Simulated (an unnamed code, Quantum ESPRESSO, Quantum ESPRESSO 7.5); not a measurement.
## 1T-SrI2, 1 layer: biaxial strain by an ASE script

Wanted: deformation of the bands of 1T-SrI2, 1 layer, driven from Python.

Program: Quantum ESPRESSO 7.5. Level of theory: plane-wave DFT, PBE, GBRV ultrasoft pseudopotentials (geometry by the unnamed code with PAW datasets; geometry under PBE). Results are calculated unless marked as measured.

**1. Starting point**

The cell holds 3 atoms: 2 I and 1 Sr. Its edges and angles: a = 4.522 Å, b = 4.522 Å, c = 18.912 Å, α = 90.0°, β = 90.0°, γ = 120.0°. It derives from SrI2. Vacuum lies along c.

This sheet is a model structure: its symmetry is held, and its stability is not tested here.

**2. Geometry from the unnamed code**

The geometry comes first, from a plane-wave PAW code, so that the later runs on this slab share one structure.

Input file input.yaml:

```yaml
crystal:
  lattice:
    - [4.522365, 0.0, 0.0]
    - [-2.2611825, 3.9164829752, 0.0]
    - [0.0, 0.0, 18.9123622117]
  atoms:
    - { symbol: I, position: [0.6666666667, 0.3333333333, 0.3965660088] }
    - { symbol: Sr, position: [0.0, 0.0, 0.5] }
    - { symbol: I, position: [0.3333333333, 0.6666666667, 0.6034339912] }
kpoints:
  mp_grid: { grid: [6, 6, 1] }
hamiltonian:
  xc: pbe
scf:
  occupations: { method: fermi_dirac, width: 0.05 }
  convergence: { dr2_threshold: 1.0e-08 }
efield:
  axis: 3
  dipole_correction: true
  ramp_position: 0.97
  ramp_width: 0.04
relax:
  f_tol: 0.01
  cell: { fix: [c, alpha, beta] }
output:
  write_potential: true
  write_density: true
  volumetric_format: npy
```

On the command line:

```bash
$ dft run input.yaml --threads 4 --pin off --max-ram 8192MiB --backend cpu --events-out ev --progress --plain --runs-dir out
```

Numbers of over 12 decimals in the logs are rounded to 6 here.

Log:

```text
Warning: relax.cell: scf.convergence.dr2_threshold = 1e-8 eV is looser than the 3e-10 eV advised for a relaxation that steers and ends on the stress (1e-10 eV for each atom of the cell: 3). What an SCF threshold leaves in a stress goes as its square root, and in the free energy as the threshold itself, and one threshold admits the most on a small cell: [figures from the program's tests cut] Set scf.convergence.dr2_threshold to 3e-10 eV or tighter. The threshold is an SCF's pass mark: one that does not reach it within its budget of iterations ends unconverged, or closes short of it on a stop that the run arms, and scf.convergence.dr2_threshold's page says what that costs each kind of run
Engine: dft, aarch64-unknown-linux-gnu
Pseudopotentials: kind: paw
Pseudopotential: I, paw, valence charge 17, recommended cutoff 420 eV (normal), I.paw
Pseudopotential: Sr, paw, valence charge 10, recommended cutoff 420 eV (normal), Sr.paw
Functional definition: PBE
  parameter kappa = 0.804
  parameter beta = 0.066725
  exchange = pbe_x(kappa = kappa, mu = beta*pi^2/3)
  correlation = pbe_c(beta = beta)
Crystal: 3 atoms, lattice volume = 334.971 Å³
Basis set: ecut = 420 eV, 6537 PW (Γ), exchange–correlation on 64×64×256 points (8 copies of the dense FFT grid, shifted against one another)
Bands: 27, of which v1, the nominal top of the filled ones, is band 22 counted from 1 (21 counted from 0)
Symmetry: 6 space group operations
k-points: 7 of 36 (time reversal used)
Non-local potential: I, projectors of the file, l = 0: 2, l = 1: 2, l = 2: 2, l = 3: 2
Non-local potential: Sr, projectors of the file, l = 0: 3, l = 1: 2, l = 2: 2
PAW form: soft (Blöchl's): semilocal exchange-correlation on the pseudo side does not see the compensation charge
PAW one-centre angular grid: I, 590 points (default); XC on 64 Gauss nodes
PAW one-centre angular grid: Sr, 110 points (default); XC on 64 Gauss nodes
Initial density: superposition of atomic densities (neutral atoms: chi_scale 0, normalization atom), corrected by the library's trained network
Initial wavefunctions: pseudopotential atomic-orbital guess
Functional: x = pbe(κ = 0.804, μ = 0.219515), c = pbe(β = 0.066725)
SCF iter   1: F=—  HF=-18575.116780 eV  |F-HF|=—  |Δ(HF+E_count)|=         —  Δρ=5.12e-4  dr2=4.25e-3  ethr=1.77e-3  p=0.000 e·Å  D=7.92e-5 V/Å  ΔV_dip=-0.00 eV  dr2_dipole=1.14e-8  V_vac-E_F(+/−)=4.74/4.74 eV  ⟨swp⟩=14.6  Hψ=1368  notcnv=0
efield: sawtooth ramp at fractional position 0.9700 (set: `efield.ramp_position`, or a place that a band, a saddle search or an elastic batch's reference lends), width 0.0400; the density the first Hamiltonian is built on has a dipole p = 0.000 e·Å; the dipole correction subtracts the counter field D = 7.92e-5 V/Å, which shifts the + side's vacuum level by -0.00 eV against the − side's; the planar-averaged density in the ramp window peaks in size at 1.4e-5 e/Å³
preconditioner: auto → Resta (q_TF=auto, 1.945 Å⁻¹)  ε∞=1.8  [insulator: Δε(μ)=3.801 eV  Ē_g=9.052 eV  σ=0.050 eV  W_gap=1.00  n_scr=52 (ndim 8)  ℏωp=8.1 eV  f_vac=0.611  D(μ)=0.00/eV (n_scr^D=0)  ε∞_Penn≈1.8  vacuum switching on, ρ_ref=5.9e-3 e/Å³]
SCF iter   2: F=—  HF=-18575.121529 eV  |F-HF|=—  |Δ(HF+E_count)|=   4.75e-3  Δρ=4.74e-4  dr2=3.37e-3  ethr=9.67e-6  p=0.000 e·Å  D=3.40e-5 V/Å  ΔV_dip=-0.00 eV  dr2_dipole=6.34e-11  V_vac-E_F(+/−)=4.81/4.81 eV  ⟨swp⟩=3.0  Hψ=453  notcnv=0  defer=6
SCF iter   3: F=—  HF=-18575.120964 eV  |F-HF|=—  |Δ(HF+E_count)|=   5.65e-4  Δρ=2.36e-4  dr2=5.74e-4  ethr=7.67e-6  p=0.000 e·Å  D=3.32e-5 V/Å  ΔV_dip=-0.00 eV  dr2_dipole=6.12e-10  V_vac-E_F(+/−)=4.79/4.79 eV  ⟨swp⟩=2.0  Hψ=216  notcnv=0  defer=7
SCF iter   4: F=—  HF=-18575.121122 eV  |F-HF|=—  |Δ(HF+E_count)|=   1.58e-4  Δρ=1.03e-4  dr2=6.52e-5  ethr=1.30e-6  p=0.000 e·Å  D=1.96e-5 V/Å  ΔV_dip=-0.00 eV  dr2_dipole=1.32e-10  V_vac-E_F(+/−)=4.79/4.79 eV  ⟨swp⟩=2.0  Hψ=234  notcnv=0  defer=7
SCF iter   5: F=—  HF=-18575.121231 eV  |F-HF|=—  |Δ(HF+E_count)|=   1.09e-4  Δρ=6.71e-5  dr2=8.56e-5  ethr=1.48e-7  p=0.000 e·Å  D=8.20e-6 V/Å  ΔV_dip=-0.00 eV  dr2_dipole=6.11e-12  V_vac-E_F(+/−)=4.79/4.79 eV  ⟨swp⟩=2.0  Hψ=238  notcnv=0  defer=7
SCF iter   6: F=—  HF=-18575.121210 eV  |F-HF|=—  |Δ(HF+E_count)|=   2.07e-5  Δρ=1.71e-5  dr2=5.13e-6  ethr=1.48e-7  p=0.000 e·Å  D=6.96e-6 V/Å  ΔV_dip=-0.00 eV  dr2_dipole=1.60e-11  V_vac-E_F(+/−)=4.80/4.80 eV  ⟨swp⟩=2.0  Hψ=222  notcnv=0  defer=7
SCF iter   7: F=—  HF=-18575.121353 eV  |F-HF|=—  |Δ(HF+E_count)|=   1.43e-4  Δρ=1.89e-6  dr2=1.56e-8  ethr=1.17e-8  p=0.000 e·Å  D=1.08e-5 V/Å  ΔV_dip=-0.00 eV  dr2_dipole=8.42e-11  V_vac-E_F(+/−)=4.80/4.80 eV  ⟨swp⟩=2.3  Hψ=263  notcnv=0  defer=7
SCF iter   8: F=-18575.121353 eV  HF=-18575.121353 eV  |F-HF|=1.09e-9  |Δ(HF+E_count)|=   2.43e-8  Δρ=5.02e-7  dr2=1.60e-9  ethr=2.27e-11  p=0.000 e·Å  D=5.92e-6 V/Å  ΔV_dip=-0.00 eV  dr2_dipole=2.05e-10  V_vac-E_F(+/−)=4.80/4.80 eV  ⟨swp⟩=10.6  Hψ=1331  notcnv=0
SCF 1 converged in 8 iterations: F = -18575.121353 eV  dr2 = 1.60e-9
  greatest PAW one-centre occupation: 0.999 electrons in one spin orbital (limit 2), on the I atom at site 2 (counted from 0), in its partial waves of l = 2
relax step   1: F+E_penalty+E_count = -18575.12135289 eV  Δ(F+E_penalty+E_count) = +0.000e0 eV  max|allowed force component| = 1.425e-2 eV/Å  Δτ_max = 0.0000 Å  P = +0.472 GPa  Ω = 334.971 Å³  fix = [c, alpha, beta]  reactions: c -0.027 GPa  (8 SCF iters, accepted)
Crystal: 3 atoms, lattice volume = 352.332 Å³
Basis set: ecut = 420 eV, 6969 PW (Γ), exchange–correlation on 64×64×256 points (8 copies of the dense FFT grid, shifted against one another)
Initial density: handed on by an earlier stage of this run
Initial wavefunctions: those handed on with the density
iter 1 solved again at ethr=1.06e-5 eV; its pass at ethr=3.10e-3 eV (dr2=4.66e-3 eV) is discarded
SCF iter   1: F=—  HF=-18575.182584 eV  |F-HF|=—  |Δ(HF+E_count)|=         —  Δρ=1.17e-3  dr2=4.32e-3  ethr=1.06e-5  p=0.000 e·Å  D=5.11e-7 V/Å  ΔV_dip=-0.00 eV  dr2_dipole=5.21e-10  V_vac-E_F(+/−)=4.71/4.71 eV  ⟨swp⟩=4.3  Hψ=1533  notcnv=0
[...]
relax step   3: F+E_penalty+E_count = -18575.20299943 eV  Δ(F+E_penalty+E_count) = -2.034e-2 eV  max|allowed force component| = 2.075e-1 eV/Å  Δτ_max = 0.0110 Å  P = -0.238 GPa  Ω = 380.479 Å³  energy of the carried Pulay correction = -1.071e-3 eV  fix = [c, alpha, beta]  reactions: c -0.327 GPa  (7 SCF iters, accepted)
[...]
relax step   4: F+E_penalty+E_count = -18575.21622640 eV  Δ(F+E_penalty+E_count) = -1.323e-2 eV  max|allowed force component| = 6.477e-2 eV/Å  Δτ_max = 0.1255 Å  P = +0.034 GPa  Ω = 387.830 Å³  energy of the carried Pulay correction = -1.231e-3 eV  fix = [c, alpha, beta]  reactions: c +0.094 GPa  (7 SCF iters, accepted)
[...]
relax step   5: F+E_penalty+E_count = -18575.21906348 eV  Δ(F+E_penalty+E_count) = -2.837e-3 eV  max|allowed force component| = 4.424e-3 eV/Å  Δτ_max = 0.0400 Å  P = +0.002 GPa  Ω = 382.629 Å³  energy of the carried Pulay correction = -1.118e-3 eV  fix = [c, alpha, beta]  reactions: c +0.007 GPa  (6 SCF iters, accepted)
Basis set: ecut = 420 eV, 7383 PW (Γ), exchange–correlation on 72×72×256 points (8 copies of the dense FFT grid, shifted against one another)
Initial wavefunctions: pseudopotential atomic-orbital guess (no wavefunctions were taken with the density)
iter 1 solved again at ethr=4.91e-6 eV; its pass at ethr=3.10e-3 eV (dr2=2.16e-3 eV) is discarded
SCF iter   1: F=—  HF=-18575.167615 eV  |F-HF|=—  |Δ(HF+E_count)|=         —  Δρ=7.50e-4  dr2=1.13e-4  ethr=4.91e-6  p=-0.000 e·Å  D=-8.58e-6 V/Å  ΔV_dip=0.00 eV  dr2_dipole=1.58e-13  V_vac-E_F(+/−)=4.70/4.70 eV  ⟨swp⟩=3.1  Hψ=1867  notcnv=0
efield: sawtooth ramp at fractional position 0.9700 (set: `efield.ramp_position`, or a place that a band, a saddle search or an elastic batch's reference lends), width 0.0400; the density the first Hamiltonian is built on has a dipole p = -0.000 e·Å; the dipole correction subtracts the counter field D = -8.58e-6 V/Å, which shifts the + side's vacuum level by +0.00 eV against the − side's; the planar-averaged density in the ramp window peaks in size at 8.5e-6 e/Å³
preconditioner: auto → Resta (q_TF=auto, 1.903 Å⁻¹)  ε∞=1.7  [insulator: Δε(μ)=4.348 eV  Ē_g=8.892 eV  σ=0.050 eV  W_gap=1.00  n_scr=52 (ndim 8)  ℏωp=7.6 eV  f_vac=0.633  D(μ)=0.00/eV (n_scr^D=0)  ε∞_Penn≈1.7  vacuum switching on, ρ_ref=5.7e-3 e/Å³]
SCF iter   2: F=—  HF=-18575.202554 eV  |F-HF|=—  |Δ(HF+E_count)|=   3.49e-2  Δρ=3.76e-4  dr2=2.58e-5  ethr=2.56e-7  p=-0.000 e·Å  D=-8.68e-6 V/Å  ΔV_dip=0.00 eV  dr2_dipole=5.08e-13  V_vac-E_F(+/−)=4.71/4.71 eV  ⟨swp⟩=3.0  Hψ=308  notcnv=0
SCF iter   3: F=—  HF=-18575.214762 eV  |F-HF|=—  |Δ(HF+E_count)|=   1.22e-2  Δρ=1.86e-4  dr2=8.25e-6  ethr=5.87e-8  p=-0.000 e·Å  D=-8.90e-6 V/Å  ΔV_dip=0.00 eV  dr2_dipole=5.75e-13  V_vac-E_F(+/−)=4.71/4.71 eV  ⟨swp⟩=3.1  Hψ=317  notcnv=0
SCF iter   4: F=—  HF=-18575.219891 eV  |F-HF|=—  |Δ(HF+E_count)|=   5.13e-3  Δρ=3.55e-5  dr2=1.51e-6  ethr=1.88e-8  p=-0.000 e·Å  D=-8.34e-6 V/Å  ΔV_dip=0.00 eV  dr2_dipole=3.59e-12  V_vac-E_F(+/−)=4.70/4.70 eV  ⟨swp⟩=3.4  Hψ=345  notcnv=0
SCF iter   5: F=—  HF=-18575.220131 eV  |F-HF|=—  |Δ(HF+E_count)|=   2.39e-4  Δρ=4.31e-6  dr2=5.90e-8  ethr=3.44e-9  p=-0.000 e·Å  D=-9.20e-6 V/Å  ΔV_dip=0.00 eV  dr2_dipole=3.93e-12  V_vac-E_F(+/−)=4.70/4.70 eV  ⟨swp⟩=3.1  Hψ=385  notcnv=0
SCF iter   6: F=-18575.220135 eV  HF=-18575.220135 eV  |F-HF|=1.64e-7  |Δ(HF+E_count)|=   4.02e-6  Δρ=7.75e-7  dr2=4.69e-9  ethr=2.27e-11  p=-0.000 e·Å  D=-8.32e-6 V/Å  ΔV_dip=0.00 eV  dr2_dipole=4.19e-12  V_vac-E_F(+/−)=4.70/4.70 eV  ⟨swp⟩=16.0  Hψ=1618  notcnv=0
SCF 6 converged in 6 iterations: F = -18575.220135 eV  dr2 = 4.69e-9
relax step   6: F+E_penalty+E_count = -18575.22013497 eV  Δ(F+E_penalty+E_count) = -1.071e-3 eV  max|allowed force component| = 4.362e-3 eV/Å  Δτ_max = 0.0000 Å  P = +0.004 GPa  Ω = 382.629 Å³  fix = [c, alpha, beta]  reactions: c +0.007 GPa  stress off target by 2.04e-3 GPa on what of the cell is left free  SCF on the basis re-selected at this cell (its energy is not comparable with the rows above)  (6 SCF iters)
basis re-selected at this cell: Δ(F+E_penalty+E_count) = -1.071e-3 eV, ΔP = +0.002 GPa vs the last step (what re-selecting the basis moved, of the pressure what is left beyond the Pulay correction that the steps carried, after the strain that the cell walked since its last selection, with what the two solves' SCF thresholds leave and, on support functions, any second-order correction that the steps lacked; it is no measure of the basis error at this ecutwfc). The dense FFT grid was sized anew with the basis: this SCF ran on 36×36×128 points, the steps before it on 32×32×128, so part of this shift can come from that change (see relax.cell in the input reference). [rest of the remark cut]
WARN: The output density's exchange-correlation potential varies sharply where the density is thin. Do not read a vacuum level from v_tot or v_xc, or from such a field of the output density. On a cell that repeats whose density bears no net charge and no dipole along the vacuum's axis use v_es (v_loc + v_h of the components); under efield.dipole_correction with no amplitude use v_es + v_field, which holds any externa [...]
SCF converged after 6 iterations
Free energy (F): -18575.220135 eV
Harris-Foulkes:  -18575.220135 eV  (|F-HF|=1.64e-7)
Internal energy: -18575.220135 eV  (E = F + TS)
E sigma→0 (E₀):  -18575.220135 eV
Fermi energy:    -1.045010 eV
Dipole field:    D = -0.000010 V/Å  (p = -0.000022 e·Å, saw-weighted, corrected)
Work function:   Φ+ = 4.6997 eV   Φ− = 4.6995 eV
Levels:          The Fermi level and band energies are counted from a zero that moves with the ramp; work functions are not
--- Per-component energies (eV) ---
  E_band       = -1212.661575
  E_kinetic    = 621.192426
  E_local      = -18327.298888  (includes V_loc(G=0)·N_el)
  E_nonlocal   = 21.380276
  E_hartree    = 8883.431350
  E_xc         = -428.956191
  E_vxc        = -418.493553  (∫ρ·V_xc dr)
  E_paw        = -12328.582846  (= ΣΔE_a)
  E_vpaw       = -876.301745  (= ΣTr[D̂ρ^β])
  E_aug_tail   = -0.000019  (compensation charges beyond the density's cutoff)
  E_efield     = 0.000000  (sawtooth field / dipole correction)
  E_vefield    = 0.000086  (∫n·V_field dr)
  E_ewald      = 2983.613759
  E_smearing   = -0.000000  (= −TS)
  E_closure    = 0.000000  (closes the sum)
  Σ components = -18575.220135   (vs F -18575.220135, Δ=0.00e0)
--- Forces (eV/Å), atoms counted from 1 ---
  atom   1  I      0.00000000     0.00000000    -0.00435977
  atom   2  Sr     0.00000000    -0.00000000    -0.00000158
  atom   3  I      0.00000000    -0.00000000     0.00436199
  max |Σ_I F_I| component: 6.37e-7 eV/Å
--- Stress (GPa, compression-positive) ---
        0.002043       0.000000       0.000000
        0.000000       0.002043       0.000000
        0.000000       0.000000       0.006510
  P = ⅓ Tr σ = 0.0035 GPa (0.035 kbar)
--- Band table (eV; the first three rows and the last of 7) ---
  k-point 0: bands = [... 18 lower, -3.8747, -3.3515, -3.2450, -3.2450, 1.2925, 1.9189, 1.9189, 2.3495, ... 1 higher]
  k-point 1: bands = [... 18 lower, -3.8626, -3.6217, -3.3571, -3.2588, 1.5494, 2.0426, 2.2122, 2.3770, ... 1 higher]
  k-point 2: bands = [... 18 lower, -3.8845, -3.8307, -3.5698, -3.3833, 1.2421, 2.5697, 2.8366, 2.8436, ... 1 higher]
  k-point 6: bands = [... 18 lower, -4.3337, -3.8200, -3.6797, -3.6797, 2.1775, 2.3710, 2.3710, 3.5979, ... 1 higher]
--- Relaxed structure (5 steps of the walk, 5 accepted, 1 SCFs on fresh bases) ---
  F+E_penalty+E_count = -18575.22013497 eV   max|allowed force component| = 4.362e-3 eV/Å   (the final SCF, on the basis selected at the relaxed cell)
  cell:  # Å, volume = 382.6286 Å³
    - [4.833376, 0.0, 0]
    - [-2.416688, 4.185826, 0]
    - [0, 0, 18.9123622117]
  atoms:
    - { symbol: I, position: [0.666667, 0.333333, 0.405406] }
    - { symbol: Sr, position: [0, 0, 0.500000] }
    - { symbol: I, position: [0.333333, 0.666667, 0.594594] }
```

The job ended after 8 s (4 threads of Arm Neoverse V2, shared host; peak memory 0.71 GiB).

The steps of the relaxation:

```tsv
step	energy less that of the first step (eV)	largest force component (eV/Å)	pressure (GPa)	volume (Å³)
1	0.0000	0.0142	0.47	334.97
2	-0.0613	0.0265	0.31	352.33
3	-0.0816	0.2075	-0.24	380.48
4	-0.0949	0.0648	0.03	387.83
5	-0.0977	0.0044	0.00	382.63
6*	-0.0988	0.0044	0.00	382.63
```

Relaxation steps marked * repeat the geometry before them on a plane-wave basis chosen anew for their cell, so energy and pressure can jump there.

Forces are held to the 6 operations that the run works with; a distortion that breaks them can't arise in this run.

```tsv
cell as run	before	after	change
a (Å)	4.522	4.833	+6.9 %
b (Å)	4.522	4.833	+6.9 %
```

The atoms that moved most (Å, along periodic axes as changes of fractional coordinates times the final cell, across vacuum about the mean position):

```tsv
atom	dx	dy	dz	length
I3	0.000	0.000	-0.167	0.167
I1	0.000	0.000	0.167	0.167
```

Final coordinates:

```cif
data_structure
_symmetry_space_group_name_H-M 'P 1'
_symmetry_Int_Tables_number 1
_cell_length_a 4.8334
_cell_length_b 4.8334
_cell_length_c 18.9124
_cell_angle_alpha 90.000
_cell_angle_beta 90.000
_cell_angle_gamma 120.000
_cell_volume 382.63
loop_
_atom_site_label
_atom_site_type_symbol
_atom_site_fract_x
_atom_site_fract_y
_atom_site_fract_z
_atom_site_occupancy
I1 I 0.66667 0.33333 0.40541 1
Sr2 Sr 0.00000 0.00000 0.50000 1
I3 I 0.33333 0.66667 0.59459 1
```

Read from the output:

- free energy: -18575.2201 eV
- Fermi energy: -1.045 eV
- gap by band count: 4.349 eV
- symmetry operations: 6
- dipole along the normal: -2.18e-5 e·Å
- vacuum level at the upper face over a Fermi level inside the gap: 4.700 eV
- vacuum level at the lower face over a Fermi level inside the gap: 4.699 eV

(Continued in part 2 of 2.)

[Logs are printed without paths, hosts, clocks, repeated set-up lines and the standing remarks that a program may print on its own settings, such as how far it seeks lower states.]

[Hosts, paths, dates, database ids (printed as entryN), source tags and the programs' standing remarks are cut or masked in the printed files.]

[Maps of the electrostatic potential energy from the unnamed code leave out the sawtooth potential of an applied field or a dipole correction, so their vacuum need not be flat; planar profiles and work functions include it.]
